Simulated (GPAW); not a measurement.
# Near-edge structure at the O K edge of PNO (Cc)

What does one-electron theory with a core hole give for the O K edge of PNO (Cc)?

Method: X-ray absorption from dipole matrix elements to empty bands, plane-wave PAW LDA, in GPAW 26.7.0.

### 1. The starting structure

The structure is monoclinic, space group Cc (No. 9). The conventional cell has a = 6.556 Å, b = 6.572 Å, c = 4.620 Å, α = 90.00°, β = 130.96°, γ = 90.00°. Nearest to P lie 2 N at 1.55 Å and 2 O at 1.60 Å. Nearest to O lie 2 P at 1.60 Å. Nearest to N lie 2 P at 1.55 Å. Farther neighbours and most contacts between anions are not listed.

### 2. Ground state of the crystal

The ground state comes first: it tells whether the system has a gap, which decides how the excited electron is treated.

Input file scf.py:

```python
import numpy as np
from ase import Atoms
from ase.parallel import parprint, paropen
from gpaw import GPAW, PW, FermiDirac, Mixer, MixerDif, setup_paths
from gpaw.test import gen
setup_paths.insert(0, '.')
gen('O', name='nch1s', xcname='LDA', corehole=(1, 0, 0), write_xml=True)
from gpaw.mpi import world
world.barrier()

atoms = Atoms('P2O2N2',
    cell=[[3.27800225, -3.28611338, 0],
     [3.27800225, 3.28611338, 0],
     [-3.02855186, 0, 3.48886595]],
    scaled_positions=[[0.2695904, 0.98968608, 0.49983291],
     [0.98968608, 0.2695904, 0.99983291],
     [0.11691039, 0.99922248, 0.74979978],
     [0.99922248, 0.11691039, 0.24979978],
     [0.25713527, 0.61745538, 0.25036731],
     [0.61745538, 0.25713527, 0.75036731]],
    pbc=True)
atoms.calc = calc = GPAW(legacy_gpaw=True, mode=PW(500), xc='LDA', setups={2: 'nch1s'},
    kpts={'size': (6, 6, 7), 'gamma': True}, occupations=FermiDirac(0.05),
    charge=0, mixer=Mixer(0.1, 5, 50), maxiter=150,
    convergence={'density': 0.0001}, txt='scf.txt')
energy = atoms.get_potential_energy() + calc.get_reference_energy()
ef = calc.get_fermi_level()
out = dict(energy=energy, fermi=ef, forces=atoms.get_forces().tolist())
parprint(f'all-electron energy {energy:.4f} eV, Fermi level {ef:.4f} eV')
ev = np.array([[calc.get_eigenvalues(k, s) for k in range(len(calc.get_ibz_k_points()))] for s in range(calc.get_number_of_spins())])
out['homo'], out['lumo'], out['counts'] = ev[ev < ef].max(), ev[ev > ef].min(), sorted(set((ev < ef).sum((0, 2)).tolist()))
out['filled'] = (ev[:, 0] < ef).sum(1).tolist()
import json
with paropen('out.json', 'w') as f:
    json.dump(out, f)
```

Launch:

```bash
OMP_NUM_THREADS=1 mpirun -n 4 gpaw python scf.py
```

Numbers of over 12 decimals in the logs are rounded to 6 here.

The log of the run:

```text
Input parameters:
  convergence: {density: 0.0001}
  kpts: {gamma: True,
         size: (6, 6, 7)}
  maxiter: 150
  mixer: {backend: pulay,
          beta: 0.1,
          method: separate,
          nmaxold: 5,
          weight: 50}
  mode: {ecut: 500.0,
         name: pw}
  occupations: {fixmagmom: False,
                name: fermi-dirac,
                width: 0.05}
  setups: {2: nch1s}

Initialize ...

[... PAW data sets ...]

Reference energy: -25542.776639  # eV

Spin-paired calculation

[... convergence settings ...]
Symmetries present (total): 1
  [... symmetry matrices ...]

252 k-points: 6 x 6 x 7 Monkhorst-Pack grid + [1/12,1/12,0.000000]
128 k-points in the irreducible part of the Brillouin zone
       k-points in crystal coordinates                weights
   0:     0.00000000    0.00000000    0.00000000          1/252
   1:     0.00000000    0.00000000    0.14285714          2/252
   2:     0.00000000    0.00000000    0.28571429          2/252
   3:     0.00000000    0.00000000    0.42857143          2/252
   4:     0.00000000    0.16666667   -0.42857143          2/252
   5:     0.00000000    0.16666667   -0.28571429          2/252
   6:     0.00000000    0.16666667   -0.14285714          2/252
   7:     0.00000000    0.16666667    0.00000000          2/252
   8:     0.00000000    0.16666667    0.14285714          2/252
   9:     0.00000000    0.16666667    0.28571429          2/252
          ...
 127:     0.50000000    0.50000000    0.42857143          2/252

Wave functions: Plane wave expansion
  Cutoff energy: 500.000 eV
  Number of coefficients (min, max): 1888, 1931
  Pulay-stress correction: 0.000000 eV/Ang^3 (de/decut=0.000000)
  Using FFTW library
  Wavefunction extrapolation:
    Improved wavefunction reuse through dual PAW basis

Occupation numbers: Fermi-Dirac:
  width: 0.0500  # eV

Eigensolver
   Davidson(niter=2)

Densities:
  Coarse grid: 24*24*24 grid
  Fine grid: 48*48*48 grid
  Total Charge: 0.000000

Density mixing:
  Method: separate
  Backend: pulay
  Linear mixing parameter: 0.1
  old densities: 5
  Width of damping distribution: 1.1
  Damping of long wavelength oscillations: 50

[... Hamiltonian set-up ...]
Number of atoms: 6
Number of atomic orbitals: 24
Number of bands in calculation: 24
Number of valence electrons: 32
Bands to converge: occupied

... initialized

Initializing position-dependent things.

Density initialized from atomic densities
Creating initial wave functions:
  24 bands from LCAO basis set

            O
               P
        NP
             N

            O

Atomic positions and initial magnetic moments

Positions:
   0 P      2.614141    2.366316    1.743850    ( 0.0000,  0.0000,  0.0000)
   1 P      1.099865   -2.366316    3.488283    ( 0.0000,  0.0000,  0.0000)
   2 O      1.387879    2.899378    2.615951    ( 0.0000,  0.0000,  0.0000)
   3 O      2.902154   -2.899378    0.871518    ( 0.0000,  0.0000,  0.0000)
   4 N      2.108660    1.184053    0.873498    ( 0.0000,  0.0000,  0.0000)
   5 N      0.594384   -1.184053    2.617931    ( 0.0000,  0.0000,  0.0000)

Unit cell:
           periodic     x           y           z      points  spacing
  1. axis:    yes    3.278002   -3.286113    0.000000    24     0.1648
  2. axis:    yes    3.278002    3.286113    0.000000    24     0.1648
  3. axis:    yes   -3.028552    0.000000    3.488866    24     0.1454

  Lengths:   4.641534   4.641534   4.619990
  Angles:  117.578149 117.578149  90.141598

Effective grid spacing dv^(1/3) = 0.1758

iter:   1   -52.911127
iter:   2   -50.354057   -1.04  -0.70
iter:   3   -47.216717   -0.76  -0.80
iter:   4   -47.206014   -1.83  -1.25
iter:   5   -47.164962   -2.28  -1.45
iter:   6   -47.161160   -2.83  -2.09
iter:   7   -47.154476c  -3.62  -2.18
iter:   8   -47.157282c  -3.17  -2.54
iter:   9   -47.153006c  -3.56  -2.42
iter:  10   -47.152987c  -5.63  -3.27
iter:  11   -47.152994c  -5.13  -3.35
iter:  12   -47.152956c  -5.69  -3.44
iter:  13   -47.152960c  -6.24  -3.77
iter:  14   -47.152955c  -6.59  -3.87
iter:  15   -47.152955c  -7.46c -4.51c

Converged after 15 iterations.

Dipole moment: (-4.559711, 0.000000, 0.014496) |e|*Ang

Energy contributions relative to reference atoms: (reference = -25542.776639)

Kinetic:        +36.884438
Potential:      -25.940583
External:        +0.000000
XC:             -57.812074
Entropy (-ST):   -0.000000
Local:           -0.284736
SIC:             +0.000000
--------------------------
Free energy:    -47.152955
Extrapolated:   -47.152955

Showing only first 2 kpts
 Kpt  Band  Eigenvalues  Occupancy
  0    14      2.39946    2.00000
  0    15      2.44626    2.00000
  0    16      7.96962    0.00000
  0    17      8.40625    0.00000

  1    14      2.29707    2.00000
  1    15      2.37642    2.00000
  1    16      8.27597    0.00000
  1    17      8.86804    0.00000

Fermi level: 4.05848

Gap: 4.981 eV
Transition (v -> c):
  (s=0, k=124, n=15, [0.50, 0.50, 0.00]) -> (s=0, k=0, n=16, [0.00, 0.00, 0.00])
Direct/indirect transitions are different
Direct gap: 5.523 eV
Transition at: (s=0, k=0, n=15, [0.00, 0.00, 0.00])

Forces in eV/Ang:
  0 P    -0.01024    0.05492   -0.00620
  1 P    -0.01024   -0.05492   -0.00620
  2 O    -0.20778   -0.19005   -0.00608
  3 O    -0.20778    0.19005   -0.00608
  4 N     0.21457   -0.23607    0.01213
  5 N     0.21457    0.23607    0.01213
Scalar-relativistic atomic LDA calculation for O (Oxygen, Z=8)
Core hole in 1s state (1s occupation: 2.0)
300 radial gridpoints.
|------------------------------------------------|
|------------------------------------------------|
[... the atom generator's iteration count ...]

Energy contributions:
-------------------------
Kinetic:      +74.266897
XC:            -7.772280
Potential:   -141.018865
-------------------------
Total:        -74.524248

state      eigenvalue         ekin         rmax
-----------------------------------------------
1s^2.0 :   -18.772897    28.821965        0.130
2s^2.0 :    -0.872866     3.204810        0.874
2p^4.0 :    -0.337925     2.553337        0.813
-----------------------------------------------
(units: Bohr and Hartree)

Generating PAW setup
Kinetic energy of the core from tauc = 57.689706
Cutoffs:
rc(s)=1.300
rc(p)=1.130
rc(d)=1.170
rc(vbar)=1.300
rc(comp)=1.260
rc(nct)=1.300

Kinetic energy of the core states: 57.643930
Charge: 0.0
Core electrons: 2.0
Valence electrons: 6.0
Pseudo-core charge: 0.000776
Shape function alpha=6.299
Pseudo-electron charge 5.666261
state    eigenvalue         norm
--------------------------------
2s(2) :    -0.872866     1.079797
*s    :     0.127134
2p(4) :    -0.337925     0.876472
*p    :     0.662075
*d    :     0.000000
--------------------------------

Diagonalizing with gridspacing h=0.050

state   all-electron     PAW
-------------------------------
2s:      -0.872866    -0.873954
2p:      -0.337925    -0.341740
*d:                    0.050276
*f:                    0.077289
-------------------------------
all-electron energy -25589.9296 eV, Fermi level 4.0585 eV
```

Elapsed: 30 s, on 4 MPI ranks of Arm Neoverse V2, shared host; peak memory 0.23 GiB.

The mesh shows a gap of 4.98 eV, so the hole is first treated in a charged cell, without the excited electron.

### 3. Spectrum without a core hole, O atom 3

This cheap baseline ignores the attraction of the hole: it shows the absorber's empty states as they are in the ground state. The data set with a hole of occupation 0 only carries the core orbital.

The absorber has 2 P at 1.60 Å (bent, 135°, site symmetry 1).

Input file xas.py:

```python
import numpy as np
from ase import Atoms
from ase.parallel import parprint, paropen
from gpaw import GPAW, PW, FermiDirac, Mixer, MixerDif, setup_paths
from gpaw.test import gen
setup_paths.insert(0, '.')
gen('O', name='nch1s', xcname='LDA', corehole=(1, 0, 0), write_xml=True)
from gpaw.mpi import world
world.barrier()

atoms = Atoms('P2O2N2',
    cell=[[3.27800225, -3.28611338, 0],
     [3.27800225, 3.28611338, 0],
     [-3.02855186, 0, 3.48886595]],
    scaled_positions=[[0.2695904, 0.98968608, 0.49983291],
     [0.98968608, 0.2695904, 0.99983291],
     [0.11691039, 0.99922248, 0.74979978],
     [0.99922248, 0.11691039, 0.24979978],
     [0.25713527, 0.61745538, 0.25036731],
     [0.61745538, 0.25713527, 0.75036731]],
    pbc=True)
atoms.calc = calc = GPAW(legacy_gpaw=True, mode=PW(500), xc='LDA', setups={2: 'nch1s'},
    kpts={'size': (6, 6, 7), 'gamma': True}, occupations=FermiDirac(0.02),
    charge=0, mixer=Mixer(0.1, 5, 50), maxiter=150,
    convergence={'density': 0.0001}, txt='scf.txt')
energy = atoms.get_potential_energy() + calc.get_reference_energy()
ef = calc.get_fermi_level()
out = dict(energy=energy, fermi=ef, forces=atoms.get_forces().tolist())
parprint(f'all-electron energy {energy:.4f} eV, Fermi level {ef:.4f} eV')
ev = np.array([[calc.get_eigenvalues(k, s) for k in range(len(calc.get_ibz_k_points()))] for s in range(calc.get_number_of_spins())])
out['homo'], out['lumo'], out['counts'] = ev[ev < ef].max(), ev[ev > ef].min(), sorted(set((ev < ef).sum((0, 2)).tolist()))
out['filled'] = (ev[:, 0] < ef).sum(1).tolist()

from ase.units import Ha
from gpaw.xas import dipole_matrix_elements
nb = int(calc.get_number_of_electrons() / 2) + 48
top, nb = nb, nb + 8 + nb // 12
nscf = calc.fixed_density(kpts={'size': (4, 4, 4), 'gamma': True}, nbands=nb,
    convergence={'bands': top, 'eigenstates': 1e-5}, maxiter=60, txt='nscf.txt')
cell = atoms.cell.array
ops = [cell.T @ U.T @ np.linalg.inv(cell.T) for U in nscf.wfs.kd.symmetry.op_scc]
filled = [16]  # bands filled in the ground state, by spin
E = np.arange(-25, 34, 0.1)
fwhm = np.interp(E, [4, 25], [0.9, 3.5])
Y, X, zero, highest = 0, 0, 1e9, 1e9
for spin in range(nscf.get_number_of_spins()):
    wfs = nscf.wfs
    A = dipole_matrix_elements(wfs.setups[2])
    eps = np.zeros((wfs.kd.nibzkpts, nb))
    d = np.zeros((3, A.shape[1], wfs.kd.nibzkpts, nb), complex)
    for kpt in wfs.kpt_u:
        if kpt.s == spin and 2 in kpt.P_ani:
            eps[kpt.k] = kpt.eps_n * Ha
            d[:, :, kpt.k] = (kpt.weight * wfs.nspins / 2) ** 0.5 * np.inner(A, kpt.P_ani[2])
    world.sum(eps)
    world.sum(d)
    T = np.einsum('amkn,bmkn->abkn', d, d.conj()).real
    T = sum(np.einsum('ai,ijkn,bj->abkn', R, T, R) for R in ops) / len(ops)
    empty = np.ones_like(eps, bool) & (np.arange(nb) >= filled[spin])
    zero, highest = min(zero, eps[empty].min()), min(highest, eps[:, top - 1].min())
    lines = [(eps, T, empty)] if spin == 0 else lines + [(eps, T, empty)]
for eps, T, empty in lines:
    f = np.einsum('aakn->akn', T).reshape(3, -1)
    x = eps.ravel() - zero
    w = np.interp(x, E, fwhm) / 2.35482
    g = np.exp(-0.5 * ((E[:, None] - x) / w) ** 2) / (w * (2 * np.pi) ** 0.5)
    Y = Y + (f * empty.ravel()) @ g.T
    X = X + (f * ~empty.ravel()) @ g.T
out.update(E=E.round(2).tolist(), xas=Y.tolist(), xes=X.tolist(), zero=zero, valid=highest - zero, nk=len(eps), nb=nb)
for i in range(0, len(E), 10):
    parprint(f'{E[i]:7.2f}', *(f'{v:10.3e}' for v in Y[:, i]))
import json
with paropen('out.json', 'w') as f:
    json.dump(out, f)
```

Launch:

```bash
OMP_NUM_THREADS=1 mpirun -n 4 gpaw python xas.py
```

The log of the run:

```text
Input parameters:
  convergence: {density: 0.0001}
  kpts: {gamma: True,
         size: (6, 6, 7)}
  maxiter: 150
  mixer: {backend: pulay,
          beta: 0.1,
          method: separate,
          nmaxold: 5,
          weight: 50}
  mode: {ecut: 500.0,
         name: pw}
  occupations: {fixmagmom: False,
                name: fermi-dirac,
                width: 0.02}
  setups: {2: nch1s}

Initialize ...

[...]
*p    :     0.662075
*d    :     0.000000
--------------------------------

Diagonalizing with gridspacing h=0.050

state   all-electron     PAW
-------------------------------
2s:      -0.872866    -0.873954
2p:      -0.337925    -0.341740
*d:                    0.050276
*f:                    0.077289
-------------------------------
all-electron energy -25589.9296 eV, Fermi level 3.7585 eV
[...]
32.00  5.313e-05  5.919e-05  4.760e-05
  33.00  5.477e-05  5.919e-05  5.113e-05
[key lines of the parts left out:]
Converged after 15 iterations.
Dipole moment: (-4.559711, 0.000000, 0.014496) |e|*Ang
Free energy:    -47.152955
Fermi level: 3.75848
```

It took 48 s on 4 MPI ranks; peak memory 0.29 GiB; 3.2 min of CPU time.

The O K spectrum, O atom 3, no core hole (energy from the lowest empty level; intensity scaled to a mean of 1 over the first 20 eV; polarised curves are means over the symmetry-equivalent atoms):

```
E (eV)  isotropic  ε ∥ x  ε ∥ y  ε ∥ z
  -2.0       0.00   0.00   0.00   0.00
  -1.4       0.00   0.00   0.00   0.00
  -0.8       0.00   0.00   0.00   0.00
  -0.2       0.05   0.10   0.05   0.01
   0.4       0.34   0.52   0.37   0.14
   1.0       0.67   0.77   0.82   0.42
   1.6       0.85   0.77   1.14   0.63
   2.2       1.03   0.98   1.50   0.62
   2.8       1.30   1.24   1.66   0.98
   3.4       1.32   1.33   1.41   1.22
   4.0       1.34   1.30   1.35   1.38
   4.6       1.74   1.47   1.48   2.27
   5.2       1.80   1.51   1.45   2.45
   5.8       1.87   1.78   1.67   2.15
   6.4       2.01   2.13   1.94   1.96
   7.0       1.94   2.11   2.04   1.66
   7.6       1.73   1.89   2.01   1.29
   8.2       1.30   1.47   1.52   0.93
   8.8       0.97   1.11   1.03   0.77
   9.4       0.84   0.95   0.82   0.76
  10.0       0.79   0.85   0.71   0.82
  10.6       0.79   0.78   0.63   0.96
  11.2       0.83   0.74   0.60   1.17
  11.8       0.87   0.71   0.61   1.28
  12.4       0.85   0.68   0.67   1.19
  13.0       0.82   0.69   0.75   1.01
  13.6       0.77   0.70   0.78   0.84
  14.2       0.71   0.67   0.74   0.71
  14.8       0.67   0.65   0.71   0.63
  15.4       0.65   0.65   0.71   0.60
  16.0       0.63   0.64   0.69   0.58
  16.6       0.60   0.61   0.65   0.54
  17.2       0.58   0.60   0.63   0.51
  17.8       0.58   0.59   0.63   0.51
  18.4       0.60   0.60   0.66   0.53
  19.0       0.63   0.63   0.70   0.57
  19.6       0.67   0.65   0.74   0.62
  20.2       0.71   0.69   0.78   0.65
  20.8       0.74   0.73   0.80   0.68
  21.4       0.76   0.76   0.81   0.71
  22.0       0.77   0.78   0.80   0.73
  22.6       0.77   0.78   0.78   0.74
  23.2       0.75   0.76   0.75   0.75
  23.8       0.72   0.72   0.70   0.73
  24.4       0.68   0.68   0.66   0.70
  25.0       0.64   0.64   0.63   0.66
  25.6       0.61   0.61   0.62   0.61
  26.2       0.60   0.59   0.63   0.57
  26.8       0.59   0.59   0.65   0.53
  27.4       0.59   0.59   0.68   0.51
  28.0       0.60   0.59   0.70   0.50
  28.6       0.59   0.58   0.69   0.50
  29.2       0.58   0.57   0.67   0.49
```

Main maxima below 24 eV (height): 3.1 eV (1.37), 6.5 eV (2.01), 11.8 eV (0.87) and 22.2 eV (0.77). A K edge sees empty p states on the absorber.

The same matrix elements for filled bands give the O K emission of O atom 3 (ground-state approximation; energy from the lowest empty level, largest value 1):

```
E (eV)  emission
-24.00      0.00
-23.25      0.00
-22.50      0.01
-21.75      0.01
-21.00      0.01
-20.25      0.01
-19.50      0.00
-18.75      0.01
-18.00      0.03
-17.25      0.07
-16.50      0.12
-15.75      0.08
-15.00      0.14
-14.25      0.22
-13.50      0.27
-12.75      0.24
-12.00      0.08
-11.25      0.01
-10.50      0.27
 -9.75      0.68
 -9.00      1.00
 -8.25      0.57
 -7.50      0.22
 -6.75      0.26
 -6.00      0.25
 -5.25      0.11
 -4.50      0.00
 -3.75      0.00
 -3.00      0.00
 -2.25      0.00
 -1.50      0.00
 -0.75      0.00
  0.00      0.00
  0.75      0.00
  1.50      0.00
  2.25      0.00
  3.00      0.00
```

Emission maxima: -13.2 eV (0.29) and -9.0 eV (1.00).

### 4. Reference energy of the supercell

The photon energy needs a difference of total energies, so the cell and mesh of the coming hole run are first run without a hole.

Input file scf.py:

```python
import numpy as np
from ase import Atoms
from ase.parallel import parprint, paropen
from gpaw import GPAW, PW, FermiDirac, Mixer, MixerDif, setup_paths
from gpaw.test import gen
setup_paths.insert(0, '.')
gen('O', name='nch1s', xcname='LDA', corehole=(1, 0, 0), write_xml=True)
from gpaw.mpi import world
world.barrier()

atoms = Atoms('P8O8N8',
    cell=[[0, 6.57222676, 0],
     [-0.49890079, 0, -6.97773191],
     [-6.30655411, -3.28611338, 3.48886595]],
    scaled_positions=[[0.17018695, 0.56022265, 0.62027822],
     [0.92018695, 0.81022265, 0.12027821],
     [0.67018695, 0.06022265, 0.62027822],
     [0.42018695, 0.31022265, 0.12027821],
     [0.57509127, 0.43522265, 0.87027822],
     [0.32509127, 0.68522265, 0.37027822],
     [0.07509127, 0.93522265, 0.87027822],
     [0.82509127, 0.18522265, 0.37027822],
     [0.34957277, 0.53351684, 0.81683346],
     [0.09957277, 0.78351684, 0.31683345],
     [0.84957277, 0.03351684, 0.81683346],
     [0.59957277, 0.28351684, 0.31683345],
     [0.34226068, 0.65851684, 0.56683346],
     [0.09226068, 0.90851684, 0.06683345],
     [0.84226068, 0.15851684, 0.56683346],
     [0.59226068, 0.40851684, 0.06683345],
     [0.02410422, 0.71876051, 0.68788833],
     [0.77410422, 0.96876051, 0.18788833],
     [0.52410422, 0.21876051, 0.68788833],
     [0.27410422, 0.46876051, 0.18788833],
     [0.78878411, 0.59376051, 0.93788833],
     [0.53878411, 0.84376051, 0.43788833],
     [0.28878411, 0.09376051, 0.93788833],
     [0.03878411, 0.34376051, 0.43788833]],
    pbc=True)
atoms.calc = calc = GPAW(legacy_gpaw=True, mode=PW(500), xc='LDA', setups={8: 'nch1s'},
    kpts={'size': (2, 2, 2), 'gamma': True}, occupations=FermiDirac(0.02),
    charge=0, mixer=Mixer(0.1, 5, 50), maxiter=150,
    convergence={'density': 0.0001}, txt='scf.txt')
energy = atoms.get_potential_energy() + calc.get_reference_energy()
ef = calc.get_fermi_level()
out = dict(energy=energy, fermi=ef, forces=atoms.get_forces().tolist())
parprint(f'all-electron energy {energy:.4f} eV, Fermi level {ef:.4f} eV')
ev = np.array([[calc.get_eigenvalues(k, s) for k in range(len(calc.get_ibz_k_points()))] for s in range(calc.get_number_of_spins())])
out['homo'], out['lumo'], out['counts'] = ev[ev < ef].max(), ev[ev > ef].min(), sorted(set((ev < ef).sum((0, 2)).tolist()))
out['filled'] = (ev[:, 0] < ef).sum(1).tolist()
import json
with paropen('out.json', 'w') as f:
    json.dump(out, f)
```

Launch:

```bash
OMP_NUM_THREADS=1 mpirun -n 4 gpaw python scf.py
```

The log of the run:

```text
Input parameters:
  convergence: {density: 0.0001}
  kpts: {gamma: True,
         size: (2, 2, 2)}
  maxiter: 150
  mixer: {backend: pulay,
          beta: 0.1,
          method: separate,
          nmaxold: 5,
          weight: 50}
  mode: {ecut: 500.0,
         name: pw}
  occupations: {fixmagmom: False,
                name: fermi-dirac,
                width: 0.02}
  setups: {8: nch1s}

Initialize ...

[...]
2s(2) :    -0.872866     1.079797
*s    :     0.127134
2p(4) :    -0.337925     0.876472
*p    :     0.662075
*d    :     0.000000
--------------------------------

Diagonalizing with gridspacing h=0.050

state   all-electron     PAW
-------------------------------
2s:      -0.872866    -0.873954
2p:      -0.337925    -0.341740
*d:                    0.050276
*f:                    0.077289
-------------------------------
all-electron energy -102359.7282 eV, Fermi level 3.8073 eV
[key lines of the parts left out:]
Converged after 19 iterations.
Dipole moment: (-0.419654, -21.066869, 0.113226) |e|*Ang
Free energy:   -188.621622
Fermi level: 3.80733
```

Run time: 54 s. Hardware: 4 MPI ranks; peak memory 0.38 GiB; 3.6 min of CPU time.

Reference energy: -102359.728 eV with the cores included.

(Part 1 of 3 ends here.)

[Banner, clock and machine lines of the logs are left out without a mark of their own.]

[Logs are printed without paths, hosts, clocks, repeated set-up lines and the standing remarks that a program may print on its own settings, such as how far it seeks lower states.]

[Hosts, paths, dates, database ids (printed as entryN), source tags and the programs' standing remarks are cut or masked in the printed files.]

[Lists of maxima count a maximum above −3 eV only where it reaches 4 % of the highest in the window and stands out from its surroundings by 2 % of it (1.5 % where it reaches 55 %); shoulders and weaker maxima are passed over, and of the rest the first, up to two pre-edge ones and the few strongest are named.]
